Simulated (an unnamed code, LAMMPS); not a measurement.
# Amorphous Cd12Hg24S36 (72 atoms): cost and accuracy of settings, part 2 of 2

One fixed geometry of amorphous Cd12Hg24S36 (72 atoms) is solved on a ladder of settings. A setting counts as converged where the r.m.s. difference of forces stays under 1 % of the r.m.s. force.

unnamed code; Kohn-Sham DFT, PBE, PAW (set soft_2, large core), plane waves.

The cell: 12 Cd, 24 Hg and 36 S. The quench rate of 300 K/ps is many orders above laboratory rates. The network of bonds at the start is that of the classical potential that made the cell. Only the Γ point is sampled, in a cell whose shortest periodic width is 12 Å. Spin–orbit coupling is left out.

So far. Step 10 (Dispersion D3(BJ)): Forces differ from the reference by 8.6 meV/Å r.m.s., 2.3 % of their size; the pressure by -2.0 GPa. Step 11 (Changed: scf.occupations.method = "cold" and …): Forces differ from the reference by 28 meV/Å r.m.s., 7.4 % of their size, far over a tolerance of 1 %; the energy by +0.81 meV/atom.

## (14) Local order

Bonds and neighbours are counted at the geometry of the runs.

Density 6.45 g/cm³, 26.15 Å³ an atom.

g(r), total and by pair (bins of 0.2 Å):

```
r (Å)  total   S-S  S-Hg  S-Cd  Hg-Hg  Hg-Cd  Cd-Cd
 2.40   0.09  0.00  0.00  0.56   0.00   0.00   0.00
 2.60   3.67  0.00  5.96  9.62   0.00   0.72   0.00
 2.80   1.00  0.14  2.57  0.23   0.00   0.33   1.26
 3.00   0.99  2.42  1.06  0.00   0.00   0.28   0.00
 3.20   0.68  0.79  0.92  0.00   0.78   0.79   0.00
 3.40   0.58  0.61  0.16  0.14   2.72   0.46   0.00
 3.60   0.71  0.81  0.39  0.41   1.64   1.19   0.00
 3.80   0.73  0.32  0.77  0.23   1.06   1.80   1.41
 4.00   1.36  1.07  1.08  1.19   1.61   2.11   4.53
 4.20   1.71  3.15  0.78  0.98   1.94   1.64   3.47
 4.40   1.44  1.57  0.99  1.96   1.22   2.14   0.52
 4.60   0.96  1.20  0.82  0.82   0.74   1.11   1.48
 4.80   0.93  0.75  1.29  1.21   0.33   0.34   1.39
 5.00   0.99  0.88  1.07  1.60   0.74   0.62   0.00
 5.20   0.79  0.74  0.67  0.77   1.24   0.88   0.79
 5.40   0.85  0.79  1.04  0.96   0.80   0.53   0.00
 5.60   0.76  0.77  1.02  0.44   0.58   0.59   0.66
 5.80   0.77  0.72  0.85  0.67   0.77   1.01   0.00
 6.00   1.04  0.93  1.27  1.11   0.58   1.08   0.30
```

Bonds by pair of elements; cutoffs follow the first minimum of g(r), held within bounds set by covalent radii, and pairs that aren't listed don't count as bonded:

```
pair A-B  cutoff (Å)  bonds  mean length (Å)  spread (Å)  shortest (Å)  B about A  A about B
    S-Hg        3.12     81             2.72       0.146          2.53       2.25       3.38
    S-Cd        3.08     40             2.58       0.059          2.49       1.11       3.33
```

The cutoff for S-Hg falls short of the minimum of g(r), so counts run low and odd coordinations can be artefacts.

How many atoms have how many bonded neighbours:

```
element  mean  2   3   4  5  6
     Cd  3.33  1   6   5  0  0
     Hg  3.38  5   7  10  2  0
      S  3.36  5  15  15  0  1
```

Bond angles, per cent of each kind in bins of 5°:

```
angle (°)  S-Hg-S  Hg-S-Hg  Cd-S-Hg  S-Cd-S  Cd-S-Cd
    60–65     3.8      0.0      0.0     0.0      0.0
    65–70     3.8      0.0      0.0     0.0      0.0
    70–75     0.9      6.5      0.0     0.0      0.0
    75–80     1.9     14.3      3.3     0.0      0.0
    80–85     6.6      7.8      8.3     0.0      0.0
    85–90     5.7      5.2      5.0     0.0      0.0
    90–95     3.8      6.5      6.7     4.1      5.6
   95–100     4.7      9.1     13.3     0.0     16.7
  100–105    11.3      9.1     11.7    14.3     22.2
  105–110    10.4      6.5     11.7    34.7      5.6
  110–115    14.2      7.8      8.3    32.7     22.2
  115–120     9.4      2.6     18.3     8.2      5.6
  120–125     7.5      2.6      5.0     4.1     11.1
  125–130     5.7      2.6      1.7     0.0      5.6
  130–135     0.9      2.6      1.7     0.0      0.0
  135–140     4.7      2.6      0.0     2.0      0.0
  140–145     0.9      2.6      1.7     0.0      0.0
  145–150     0.9      1.3      0.0     0.0      5.6
  150–155     0.9      2.6      1.7     0.0      0.0
  155–160     0.9      1.3      0.0     0.0      0.0
  160–165     0.0      0.0      1.7     0.0      0.0
  165–170     0.0      1.3      0.0     0.0      0.0
  170–175     0.0      5.2      0.0     0.0      0.0
  175–180     0.9      0.0      0.0     0.0      0.0
```

Bond angles (no mean is given where the spread exceeds 20°):

```
  angle  count  mean (°)  spread (°)
 S-Hg-S    106         -           -
Hg-S-Hg     77         -           -
Cd-S-Hg     60       106        16.8
 S-Cd-S     49       110           7
Cd-S-Cd     18       111        12.7
```

Bond length by coordination (bonds to H left out):

```
element  coordination  atoms  mean bond length (Å)
     Cd             2      1                  2.67
     Cd             3      6                  2.56
     Cd             4      5                  2.59
     Hg             2      5                  2.67
     Hg             3      7                  2.68
     Hg             4     10                  2.72
     Hg             5      2                  2.85
      S             2      5                  2.63
      S             3     15                  2.66
      S             4     15                  2.68
      S             6      1                  2.74
```

Rings of the network by King's shortest-path rule, up to 12 atoms, one path for each pair of neighbours; H, halogens, alkali and alkaline-earth atoms are left out, and the last column divides by all other atoms, bonded or not:

```
ring size (atoms)  rings  per network atom
                4      9             0.125
                6     29             0.403
                8     44             0.611
               10     25             0.347
               12      3             0.042
```

First main peaks of g(r), for some of the pairs, lie near 3.0 Å (S-S), 2.6 Å (S-Hg), 2.6 Å (S-Cd) and 3.4 Å (Hg-Hg). Rings of 8 atoms are the most common (40 % of those counted); sizes run from 4 to 12, where the search stops.

A closer look about Cd2, which bears the longest force: 17 atoms, nearest first, numbered in the order of the input, with positions taken from that point.

```
atom      x      y      z  distance (Å)  bonds  Löwdin charge (e)     Fx     Fy  Fz (eV/Å)
 Cd2   0.00   0.00   0.00          0.00      3               1.13  -0.47   1.22       0.01
 S50  -2.30  -0.26   0.95          2.50      3              -0.92   0.12   0.29      -0.02
 S67   0.10   0.33  -2.49          2.51      3              -0.75  -0.03  -0.02       0.30
 S65   1.34   1.82   1.41          2.66      4              -0.74  -0.67   0.44      -0.51
Hg15   0.85  -2.55  -0.18          2.69      2               0.61   0.67  -0.62       0.57
Hg26   3.43  -0.32   0.84          3.55      5               0.88   0.13   0.45       0.10
Hg14  -0.98   3.33   0.99          3.61      4               0.97   0.63   0.13       0.46
Hg36   2.69  -0.22  -2.60          3.75      4               1.03   0.02   0.31      -0.39
 S63   2.20  -0.92   3.07          3.89      4              -0.82   0.68   0.21       0.18
Cd12  -2.27  -2.63   1.86          3.94      4               1.22  -0.30  -0.12       0.35
 S62   0.28  -3.17   2.42          4.00      4              -0.91  -0.80  -0.43      -0.59
 S72  -1.91   1.83   3.08          4.06      3              -0.59   0.24   0.12       0.41
Hg34   0.08   0.39   4.04          4.06      5               0.97   0.07  -0.13       0.00
 S43   3.22  -2.32  -1.11          4.12      4              -0.83   0.27  -0.01       0.07
 S52  -1.73  -1.82  -3.31          4.15      2              -0.51  -0.91   0.36      -0.12
 Cd5  -0.95  -3.69  -1.79          4.21      3               1.12  -1.07  -0.27      -0.29
Cd11  -4.15   0.22  -0.76          4.22      3               1.14   0.21  -0.17      -0.05
```

The column of bonds counts only the pairs S-Hg within 3.12 Å, S-Cd within 3.08 Å; other neighbours, such as metal atoms beside each other in a compound, aren't counted, and periodic images can show an atom twice.

## (15) Summary of results

* free energy per atom: -5496.2541 eV/atom
* pressure: -0.5663 GPa
* r.m.s. force component: 0.3758 eV/Å
* wall time of the 9 DFT runs: 9.7 min

**Reading.** Tightening the reference moves its forces by 0.063 % with a cutoff of 600 eV, within the tolerance. No finished run tests a denser k-mesh on its own, so convergence there is open, and in a cell without a clear gap sampling can be the largest error. Of the other numerical variants, support functions low (0.27 %) stays within 1 % of the reference; cutoff 300 eV (1.0 %) and scf.occupations.method = "cold" and scf.occupations.width = 0.2 (7.4 %) lie over 1 %. Among the changes of functional, dispersion, potentials or spin set against this reference that can be judged, functional BLYP moves the forces most, by 79 meV/Å r.m.s. (21 %). Left aside here: functional r2SCAN (small core, 500 eV) (80 meV/Å). At 72 atoms the run with support functions low takes roughly 3.3 times the time of plane waves (whose run also made extra analyses, so the like-for-like ratio is larger), in 13 SCF cycles against 16. Differences between support functions and plane waves include what basis error the plane-wave run still has.

Counting bands leaves a spacing of only 0.058 eV (at Γ alone), which the smearing bridges: 3 levels are partly filled by over 2 %, so a gap, if any, is small at this level.

What to keep in mind: The geometry was minimised with a classical potential after classical dynamics and isn't relaxed at this level: its force components are 0.38 eV/Å r.m.s.

Measured cost of this study's runs, whether or not they are used above (CdHg2S3, 72 atoms), on shared hosts:

| program | run | level | k-mesh | cutoff | hardware | runs | wall time |
| --- | --- | --- | --- | --- | --- | --- | --- |
| unnamed code | SCF and DOS | PBE | 1×1×1 | 420 eV | 4 threads of Arm Neoverse V2 | 2 | 44 to 46 s each |
| unnamed code | SCF and DOS | PBE, low-accuracy support functions | 1×1×1 | 420 eV | 4 threads of Arm Neoverse V2 | 1 | 2.6 min |
| unnamed code | SCF and DOS | PBE | 1×1×1 | 600 eV | 4 threads of Arm Neoverse V2 | 1 | 63 s |
| unnamed code | SCF and DOS | r2SCAN | 1×1×1 | 500 eV | 4 threads of Arm Neoverse V2 | 1 | 98 s |
| unnamed code | SCF and DOS (altered settings) | PBE | 1×1×1 | 300 eV | 4 threads of Arm Neoverse V2 | 1 | 26 s |
| unnamed code | SCF and DOS | BLYP | 1×1×1 | 420 eV | 4 threads of Arm Neoverse V2 | 1 | 70 s |
| unnamed code | SCF and DOS | PBE+D3(BJ) | 1×1×1 | 420 eV | 4 threads of Arm Neoverse V2 | 1 | 41 s |
| unnamed code | SCF and DOS (altered settings) | PBE | 1×1×1 | 420 eV | 4 threads of Arm Neoverse V2 | 1 | 40 s |

[Logs are printed without paths, hosts, clocks, repeated set-up lines and the standing remarks that a program may print on its own settings, such as how far it seeks lower states.]

[Hosts, paths, dates, database ids (printed as entryN), source tags and the programs' standing remarks are cut or masked in the printed files.]
